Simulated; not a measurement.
# Simulated STM of Pd(110)-(3x1)-S, longbridge site, part 2 of 4

Aim: Tersoff-Hamann images and vacuum spectra of Pd(110)-(3x1)-S, longbridge site.

Plane-wave DFT, PBE, built-in PAW (the session's first sound run).

So far, work function, upper face (eV): step 2 (relaxation) 5.05.

## Step 3: Images and spectra

This step: plane-wave DFT, PBE, built-in PAW; Tersoff-Hamann images.

In the Tersoff-Hamann model the current follows the density of the states between the Fermi level and the bias, at the tip's place. That density is a faint tail, so the mesh is dense, empty bands are added and converged tightly, and narrow windows give the spectrum.

input.yaml reads:

```yaml
crystal:
  lattice:
    - [3.89, 0.0, 0.0]
    - [0.0, 8.2519361364, 0.0]
    - [0.0, 0.0, 24.0532955901]
  atoms:
    - { symbol: Pd, position: [0.0, 0.0, 0.3533819292] }
    - { symbol: Pd, position: [0.0, 0.33333333, 0.3533819292] }
    - { symbol: Pd, position: [0.0, 0.66666667, 0.3533819292] }
    - { symbol: Pd, position: [0.5, 0.16666667, 0.4105600687] }
    - { symbol: Pd, position: [0.5, 0.5, 0.4105600687] }
    - { symbol: Pd, position: [0.5, 0.83333333, 0.4105600687] }
    - { symbol: Pd, position: [0.0, 0.0, 0.4689440399] }
    - { symbol: Pd, position: [0.0, 0.3336126434, 0.4695991796] }
    - { symbol: Pd, position: [0.0, 0.6663873566, 0.4695991796] }
    - { symbol: Pd, position: [0.5, 0.1672026871, 0.5303016325] }
    - { symbol: Pd, position: [0.5, 0.5, 0.5295966141] }
    - { symbol: Pd, position: [0.5, 0.8327973129, 0.5303016325] }
    - { symbol: Pd, position: [0.0, 0.0, 0.5869084399] }
    - { symbol: Pd, position: [0.0, 0.3369046438, 0.5853316187] }
    - { symbol: Pd, position: [0.0, 0.6630953562, 0.5853316187] }
    - { symbol: S, position: [0.5, 0.0, 0.6313735583] }
kpoints:
  mp_grid: { grid: [16, 8, 1] }
hamiltonian:
  xc: pbe
scf:
  occupations: { method: fermi_dirac, width: 0.05 }
  convergence: { dr2_threshold: 1.0e-09 }
  n_extra_bands: 31
efield:
  axis: 3
  dipole_correction: true
  ramp_position: 0.97
  ramp_width: 0.06
output:
  band_densities:
    - { e_range: [-0.05, 0] }
    - { e_range: [-0.4, 0] }
    - { e_range: [-1.2, 0] }
    - { e_range: [0, 0.05] }
    - { e_range: [0, 0.4] }
    - { e_range: [0, 1.2] }
    - { e_range: [-2.0, -1.8] }
    - { e_range: [-1.8, -1.6] }
    - { e_range: [-1.6, -1.4] }
    - { e_range: [-1.4, -1.2] }
    - { e_range: [-1.2, -1.0] }
    - { e_range: [-1.0, -0.8] }
    - { e_range: [-0.8, -0.6] }
    - { e_range: [-0.6, -0.4] }
    - { e_range: [-0.4, -0.2] }
    - { e_range: [-0.2, 0.0] }
    - { e_range: [0.0, 0.2] }
    - { e_range: [0.2, 0.4] }
    - { e_range: [0.4, 0.6] }
    - { e_range: [0.6, 0.8] }
    - { e_range: [0.8, 1.0] }
    - { e_range: [1.0, 1.2] }
    - { e_range: [1.2, 1.4] }
    - { e_range: [1.4, 1.6] }
    - { e_range: [1.6, 1.8] }
    - { e_range: [1.8, 2.0] }
  band_residual_tolerance: 0.0001
  dos: { projected: true, e_range: [-5, 4] }
  write_potential: true
  write_density: true
  volumetric_format: npy
```

Command:

```bash
dft run input.yaml --threads 4 --pin off --max-ram 12288MiB --backend cpu --events-out ev --progress --plain --runs-dir out
```

Numbers of over 12 decimals in the logs are rounded to 6 here.

Output:

```text
[...]
Crystal: 16 atoms, lattice volume = 772.112 Å³
Basis set: ecut = 420 eV, 15143 PW (Γ)
Bands: 169, of which v1, the nominal top of the filled ones, is band 138 counted from 1 (137 counted from 0)
Symmetry: 4 space group operations
[...]
k-points: 45 of 128
[...]
SCF iter   1: F=—  HF=-105489.717673 eV  |F-HF|=—  |Δ(HF+E_count)|=         —  Δρ=7.31e-3  dr2=1.56e0  ethr=1.77e-3  p=-0.038 e·Å  D=-8.85e-3 V/Å  ΔV_dip=0.21 eV  dr2_dipole=1.12e-2  V_vac-E_F(+/−)=4.80/4.59 eV  ⟨swp⟩=7.8  Hψ=32751  notcnv=0  defer=407
[...]
SCF iter  16: F=-105489.661015 eV  HF=-105489.661015 eV  |F-HF|=1.60e-10  |Δ(HF+E_count)|=   2.58e-9  Δρ=9.71e-8  dr2=2.83e-10  ethr=1.00e-12  p=-0.055 e·Å  D=-1.28e-2 V/Å  ΔV_dip=0.31 eV  dr2_dipole=2.58e-11  V_vac-E_F(+/−)=5.07/4.76 eV  ⟨swp⟩=24.6  Hψ=33755  notcnv=0
SCF 1 converged in 16 iterations: F = -105489.661015 eV  dr2 = 2.83e-10
[...]
WARN: The output density's exchange-correlation potential varies sharply where the density is thin. Do not read a vacuum level from v_tot or v_xc, or from such a field of the output density. On a cell that repeats whose density bears no net charge and no dipole along the vacuum's axis use v_es (v_loc + v_h of the components); under efield.dipole_correction with no amplitude use v_es + v_field, which holds any externa [...]
SCF converged after 16 iterations
Free energy (F): -105489.661015 eV
[...]
Internal energy: -105489.375343 eV  (E = F + TS)
E sigma→0 (E₀):  -105489.518179 eV
Entropy (-TS):   -0.285672 eV (-17.855 meV/atom)
Fermi energy:    2.446861 eV
Dipole field:    D = -0.012829 V/Å  (p = -0.054742 e·Å, saw-weighted, corrected)
Work function:   Φ+ = 5.0732 eV   Φ− = 4.7646 eV
[...]
--- Band table (eV; the first three rows and the last of 45) ---
  k-point 0: bands = [... 134 lower, 2.2659, 2.3155, 2.3167, 2.5170, 2.5202, 2.5986, 2.6003, 2.6564, ... 27 higher]
  k-point 1: bands = [... 134 lower, 2.3164, 2.3292, 2.4431, 2.5503, 2.5728, 2.6126, 2.6377, 2.8270, ... 27 higher]
  k-point 2: bands = [... 134 lower, 2.3351, 2.3944, 2.4499, 2.4837, 2.5140, 2.6312, 2.6653, 2.9037, ... 27 higher]
  k-point 44: bands = [... 134 lower, 2.4259, 2.4541, 2.4819, 2.5244, 2.5620, 2.6478, 2.9709, 3.0422, ... 27 higher]
--- Band densities, each state counted as filled ---
  window                                       electrons  max residual (eV)  cut levels
  e_range: [-0.05, 0]                           1.718750             2.4e-6           0
  e_range: [-0.4, 0]                           15.890625             2.4e-6           0
  e_range: [-1.2, 0]                           42.656250             2.4e-6           0
  e_range: [0, 0.05]                            1.953125             6.1e-6           0
  e_range: [0, 0.4]                             7.375000             3.7e-5           0
  e_range: [0, 1.2]                            11.703125             4.0e-5           0
  e_range: [-2, -1.8]                           7.484375             2.2e-6           0
  e_range: [-1.8, -1.6]                         5.484375             2.2e-6           0
  e_range: [-1.6, -1.4]                         5.921875             2.1e-6           0
  e_range: [-1.4, -1.2]                         6.640625             2.2e-6           0
  e_range: [-1.2, -1]                           6.843750             2.2e-6           0
  e_range: [-1, -0.8]                           5.968750             2.1e-6           0
  e_range: [-0.8, -0.6]                         6.375000             2.2e-6           0
  e_range: [-0.6, -0.4]                         7.578125             2.2e-6           0
  e_range: [-0.4, -0.2]                         8.046875             2.2e-6           0
  e_range: [-0.2, 0]                            7.843750             2.4e-6           0
  e_range: [0, 0.2]                             5.984375             1.7e-5           0
  e_range: [0.2, 0.4]                           1.390625             3.7e-5           0
  e_range: [0.4, 0.6]                           1.000000             4.0e-5           0
  e_range: [0.6, 0.8]                           1.265625             2.9e-5           0
  e_range: [0.8, 1]                             0.812500             2.8e-5           0
  e_range: [1, 1.2]                             1.250000             1.7e-5           0
  e_range: [1.2, 1.4]                           0.718750             2.7e-5           0
  e_range: [1.4, 1.6]                           0.828125             1.9e-5           0
  e_range: [1.6, 1.8]                           0.609375             1.9e-5           0
  e_range: [1.8, 2]                             1.031250             2.8e-5           0
```

It took 5.3 min on 4 threads of Arm Neoverse V2, shared host; peak memory 6.7 GiB; 21 min of CPU time.

Numbers from this step:

```yaml
energy_at_zero_smearing: -105489.5182 eV
work_function_upper_face: 5.073 eV
work_function_lower_face: 4.765 eV
dipole_along_the_normal: -0.05474 e·Å
decay_constant_at_minus_0p05_v: 1.307 Å⁻¹
decay_constant_at_minus_0p4_v: 1.344 Å⁻¹
decay_constant_at_minus_1p2_v: 1.351 Å⁻¹
decay_constant_at_plus_0p05_v: 1.257 Å⁻¹
decay_constant_at_plus_0p4_v: 1.293 Å⁻¹
decay_constant_at_plus_1p2_v: 1.143 Å⁻¹
step_between_the_vacuum_levels: 0.3086 eV
```

Tip height over the top atom over a1 and a2. Constant current at the density 4.013e-08 e/Å^3, sample bias +0.05 V.

Ten even steps from '_' (3.83 Å) to '@' (4.82 Å), each cell a mean:
```
%%%%%%%%%%@@@@@@@@@@@@@@@@@@@@@@@@@@@@@@@@@@@@%%%%%%%%
%%%%%%%%%%%%%%@@@@@@@@@@@@@@@@@@@@@@@@@@@@%%%%%%%%%%%%
######%%%%%%%%%%%%%%@@@@@@@@@@@@@@@@%%%%%%%%%%%%%%####
################%%%%%%%%%%%%%%%%%%%%%%%%##############
**************############################************
++++++++++++++++************************++++++++++++++
======================================================
::::------------------------------------------------::
......................................................
______________________________________________________
______________________________________________________
______________________________________________________
......................................................
::::::::::::::::::::::::::::::::::::::::::::::::::::::
--------========================================------
======++++++++++++++++++++++++++++++++++++++++++++====
********************################******************
****################%%%%%%%%%%%%%%%%################**
##########%%%%%%%%%%%%%%%%%%%%%%%%%%%%%%%%%%%%########
%%%%%%%%%%%%%%%%@@@@@@@@@@@@@@@@@@@@@@@@%%%%%%%%%%%%%%
%%%%%%%%%%%%@@@@@@@@@@@@@@@@@@@@@@@@@@@@@@@@%%%%%%%%%%
%%%%%%%%%%@@@@@@@@@@@@@@@@@@@@@@@@@@@@@@@@@@@@%%%%%%%%
```
Columns: a1 from 0 to 0.963; rows upwards: a2 from 0 to 0.967.

Tip height over the top atom over a1 and a2. Constant current at the density 2.663e-07 e/Å^3, sample bias +0.4 V.

Values in Å, 12 rows by 16 columns, each cell a mean:
```
4.62 4.63 4.66 4.69 4.73 4.76 4.78 4.80 4.80 4.79 4.78 4.75 4.72 4.68 4.65 4.62
4.52 4.53 4.55 4.59 4.62 4.65 4.67 4.69 4.69 4.68 4.67 4.64 4.61 4.57 4.54 4.52
4.37 4.38 4.39 4.41 4.44 4.46 4.48 4.49 4.49 4.48 4.47 4.45 4.43 4.40 4.38 4.37
4.28 4.28 4.28 4.28 4.29 4.29 4.30 4.30 4.30 4.30 4.30 4.29 4.29 4.28 4.28 4.28
4.26 4.26 4.26 4.25 4.24 4.23 4.22 4.21 4.21 4.22 4.22 4.23 4.24 4.25 4.26 4.26
4.28 4.27 4.27 4.26 4.24 4.23 4.22 4.21 4.21 4.22 4.22 4.24 4.25 4.26 4.27 4.27
4.27 4.27 4.26 4.25 4.24 4.23 4.22 4.21 4.21 4.21 4.22 4.23 4.25 4.26 4.27 4.27
4.26 4.26 4.26 4.25 4.24 4.24 4.23 4.23 4.23 4.23 4.24 4.24 4.25 4.25 4.26 4.26
4.30 4.31 4.32 4.33 4.34 4.35 4.36 4.37 4.37 4.37 4.36 4.35 4.34 4.32 4.31 4.31
4.42 4.43 4.45 4.48 4.51 4.54 4.56 4.57 4.57 4.57 4.55 4.53 4.50 4.47 4.45 4.43
4.57 4.58 4.61 4.64 4.68 4.71 4.73 4.74 4.75 4.74 4.72 4.70 4.66 4.63 4.59 4.57
4.64 4.65 4.68 4.71 4.75 4.78 4.81 4.82 4.82 4.82 4.80 4.77 4.74 4.70 4.67 4.64
```
Columns: a1 from 0 to 0.963; rows upwards: a2 from 0 to 0.967.

Tip height over the top atom over a1 and a2. Constant current at the density 1.282e-06 e/Å^3, sample bias -0.05 V.

Ten even steps from '_' (2.15 Å) to '@' (3.33 Å), each cell a mean:
```
######%%%%%%%%@@@@@@@@@@@@@@@@@@@@@@@@@@@@%%%%%%%%####
######%%%%%%%%@@@@@@@@@@@@@@@@@@@@@@@@@@@@%%%%%%%%####
##########%%%%%%@@@@@@@@@@@@@@@@@@@@@@@@%%%%%%########
****##########%%%%%%%%%%%%@@@@%%%%%%%%%%%%##########**
**********############%%%%%%%%%%%%############********
++++++********************************************++++
++++++++++++++++++++++++++++++++++++++++++++++++++++++
================------------------------==============
========--------::::::............::::::--------======
----------::::::......____________......::::::--------
--------::::::......________________......::::::------
----------::::::......____________......::::::--------
====----------::::::................::::::----------==
==============--------::::::::::::--------============
++++++++++++++============================++++++++++++
++++++++++++++****************************++++++++++++
**************############################************
******########%%%%%%%%%%%%%%%%%%%%%%%%%%%%########****
##########%%%%%%%%@@@@@@@@@@@@@@@@@@@@%%%%%%%%########
########%%%%%%@@@@@@@@@@@@@@@@@@@@@@@@@@@@%%%%%%######
######%%%%%%%%@@@@@@@@@@@@@@@@@@@@@@@@@@@@%%%%%%%%####
####%%%%%%%%%%@@@@@@@@@@@@@@@@@@@@@@@@@@@@%%%%%%%%%%##
```
Columns: a1 from 0 to 0.963; rows upwards: a2 from 0 to 0.967.

Tip height over the top atom over a1 and a2. Constant current at the density 2.498e-08 e/Å^3, sample bias -0.05 V.

Values in Å, 12 rows by 16 columns, each cell a mean:
```
4.63 4.64 4.65 4.67 4.69 4.71 4.72 4.73 4.73 4.73 4.72 4.70 4.68 4.66 4.65 4.64
4.59 4.59 4.61 4.63 4.65 4.66 4.68 4.68 4.69 4.68 4.67 4.66 4.64 4.62 4.60 4.59
4.49 4.50 4.51 4.52 4.54 4.55 4.56 4.57 4.57 4.57 4.56 4.54 4.53 4.51 4.50 4.49
4.36 4.36 4.37 4.37 4.38 4.38 4.38 4.39 4.39 4.39 4.38 4.38 4.37 4.37 4.37 4.36
4.20 4.20 4.19 4.18 4.17 4.16 4.15 4.14 4.14 4.14 4.15 4.16 4.18 4.19 4.20 4.20
4.10 4.10 4.08 4.06 4.04 4.02 3.99 3.98 3.98 3.98 4.00 4.03 4.05 4.07 4.09 4.10
4.13 4.13 4.12 4.10 4.08 4.06 4.04 4.03 4.03 4.03 4.05 4.07 4.09 4.11 4.12 4.13
4.26 4.26 4.26 4.26 4.25 4.24 4.24 4.24 4.24 4.24 4.24 4.25 4.25 4.26 4.26 4.26
4.42 4.42 4.43 4.44 4.45 4.46 4.47 4.47 4.47 4.47 4.46 4.45 4.45 4.43 4.43 4.42
4.53 4.54 4.55 4.57 4.59 4.60 4.61 4.62 4.62 4.62 4.61 4.60 4.58 4.56 4.55 4.54
4.61 4.62 4.63 4.65 4.67 4.69 4.70 4.71 4.71 4.71 4.70 4.68 4.66 4.64 4.63 4.61
4.64 4.65 4.66 4.68 4.70 4.71 4.73 4.74 4.74 4.73 4.72 4.71 4.69 4.67 4.65 4.64
```
Columns: a1 from 0 to 0.963; rows upwards: a2 from 0 to 0.967.

Density over a1 and a2. Constant height 4.5 Å over the top atom, sample bias +1.2 V.

Values in units of 1e-6 e/Å³, 12 rows by 16 columns, each cell a mean:
```
2.4 2.4 2.5 2.7 2.9 3.1 3.2 3.3 3.3 3.3 3.2 3.0 2.8 2.6 2.5 2.4
1.9 2.0 2.0 2.2 2.3 2.4 2.5 2.6 2.6 2.5 2.5 2.4 2.2 2.1 2.0 1.9
1.5 1.5 1.5 1.6 1.6 1.7 1.7 1.8 1.8 1.8 1.7 1.7 1.6 1.6 1.5 1.5
1.3 1.3 1.3 1.3 1.4 1.4 1.4 1.4 1.4 1.4 1.4 1.4 1.4 1.3 1.3 1.3
1.4 1.4 1.4 1.3 1.3 1.3 1.3 1.3 1.3 1.3 1.3 1.3 1.3 1.3 1.4 1.4
1.4 1.4 1.4 1.4 1.4 1.3 1.3 1.3 1.3 1.3 1.3 1.4 1.4 1.4 1.4 1.4
1.4 1.4 1.4 1.4 1.4 1.3 1.3 1.3 1.3 1.3 1.3 1.3 1.4 1.4 1.4 1.4
1.3 1.3 1.3 1.3 1.3 1.3 1.3 1.3 1.3 1.3 1.3 1.3 1.3 1.3 1.3 1.3
1.4 1.4 1.4 1.4 1.4 1.5 1.5 1.5 1.5 1.5 1.5 1.4 1.4 1.4 1.4 1.4
1.6 1.7 1.7 1.8 1.9 1.9 2.0 2.0 2.0 2.0 2.0 1.9 1.8 1.7 1.7 1.6
2.1 2.2 2.3 2.4 2.6 2.7 2.8 2.9 2.9 2.9 2.8 2.7 2.5 2.3 2.2 2.1
2.5 2.5 2.6 2.8 3.0 3.2 3.4 3.5 3.5 3.4 3.3 3.1 2.9 2.7 2.6 2.5
```
Columns: a1 from 0 to 0.963; rows upwards: a2 from 0 to 0.967.

Table of local density of states 4 A over the top atom by energy, zero at the Fermi level; values in e/(Å³ eV):

```tsv
energy (eV)	mean over the cell	over S (atom 16)	over Pd (atom 13)
-1.90	5.7e-7	2.0e-6	5.3e-7
-1.70	3.9e-7	1.1e-6	3.7e-7
-1.50	6.7e-7	2.4e-6	7.2e-7
-1.30	7.9e-7	3.0e-6	6.0e-7
-1.10	9.3e-7	2.4e-6	7.0e-7
-0.90	1.9e-6	5.7e-6	2.3e-6
-0.70	1.2e-6	3.0e-6	1.3e-6
-0.50	1.1e-6	2.4e-6	7.5e-7
-0.30	1.7e-6	3.8e-6	1.3e-6
-0.10	2.4e-6	4.4e-6	2.3e-6
-0.03	1.8e-6	3.8e-6	2.5e-6
0.03	2.8e-6	7.3e-6	4.2e-6
0.10	2.9e-6	7.4e-6	4.1e-6
0.30	2.0e-6	6.3e-6	2.6e-6
0.50	3.5e-6	1.3e-5	6.6e-6
0.70	5.2e-6	1.4e-5	8.7e-6
0.90	7.9e-6	1.3e-5	9.1e-6
1.10	7.5e-6	1.1e-5	7.7e-6
1.30	1.1e-5	2.0e-5	1.5e-5
1.50	1.2e-5	2.3e-5	1.6e-5
1.70	7.9e-6	1.7e-5	1.2e-5
1.90	7.8e-6	1.8e-5	1.2e-5
```

States from 0 to 0.05 eV. The planar mean of the window's density by height over the top atom:

```tsv
height over the top atom (Å)	planar mean of the window's density (e/Å³)
1.50	8.7e-5
1.75	4.5e-5
2.00	2.3e-5
2.25	1.2e-5
2.50	6.4e-6
2.75	3.4e-6
3.00	1.8e-6
3.25	9.4e-7
3.50	5.0e-7
3.75	2.6e-7
4.00	1.4e-7
4.25	7.5e-8
4.50	4.0e-8
4.75	2.2e-8
5.00	1.2e-8
5.25	6.3e-9
5.50	3.4e-9
5.75	1.8e-9
6.00	9.9e-10
6.25	5.4e-10
6.50	2.9e-10
6.75	1.6e-10
7.00	8.5e-11
```

Projected DOS per atom over height of the atomic layer and energy from the Fermi level. Layers: Pd3 Pd3 Pd3 Pd3 Pd3 S from below.

Ten even steps from '_' (0.01 states/eV) to '@' (3.42 states/eV), each cell a mean:
```
____________
____________
____________
____________
____________
____________
__________..
__________..
__________..
==++====----
@@##**####--
##++--++**..
##++**==**..
%%--==--++..
##++++****..
##++##****..
++++++++==..
++%%==**++..
::======::..
::++##++--::
..++##++----
__..::::::--
```
Columns: height of the atomic layer (Å) from 8.5 to 15.2 (not evenly spaced); rows upwards: energy from the Fermi level (eV) from -4.97 to 3.92.

Band density in the cb plane at fractional x = 0.500, with atoms of Pd and S within 0.2 Å of it.

Ten steps, logarithmic in the rise over the least value, from '0' (0.00 × 1e-2 Å⁻³) to '9' (8.97 × 1e-2 Å⁻³), each cell a mean:
```
00000011222100012321024454310000000000000000
00000014665310136763124565310000000000000000
00000025897510257974112443210000000000000000
00000025897411357975201222100000000000000000
00000025787410247974200010000000000000000000
00000013565310136752100000000000000000000000
00000001122100012220000000000000000000000000
00000001121000012221000000000000000000000000
00000012454210135652000000000000000000000000
00000025787420247974100000000000000000000000
00000036998620368986200000000000000000000000
00000026898520358975200000000000000000000000
00000014676310137863100000000000000000000000
00000001333100013431000000000000000000000000
00000000111000001110000000000000000000000000
00000012344200024531000000000000000000000000
00000024677410147863100000000000000000000000
00000025897410257975200111100000000000000000
00000025897411368975202333210000000000000000
00000025787410247873113554310000000000000000
00000013444210124542024565310000000000000000
00000001111000011110023223210000000000000000
```
Columns run along c (16.0 Å, from fractional 0.28 to 0.94 of the cell), rows up along b (8.3 Å). Atoms in or near the plane, at fractional coordinates: Pd at (0.41, 0.17), Pd at (0.41, 0.50), Pd at (0.41, 0.83), Pd at (0.53, 0.17), Pd at (0.53, 0.50), Pd at (0.53, 0.83), S at (0.63, 0.00).

(Part 2 of 4 ends here.)

[Logs are printed without paths, hosts, clocks, repeated set-up lines and the standing remarks that a program may print on its own settings, such as how far it seeks lower states.]

[Hosts, paths, dates, database ids (printed as entryN), source tags and the programs' standing remarks are cut or masked in the printed files.]
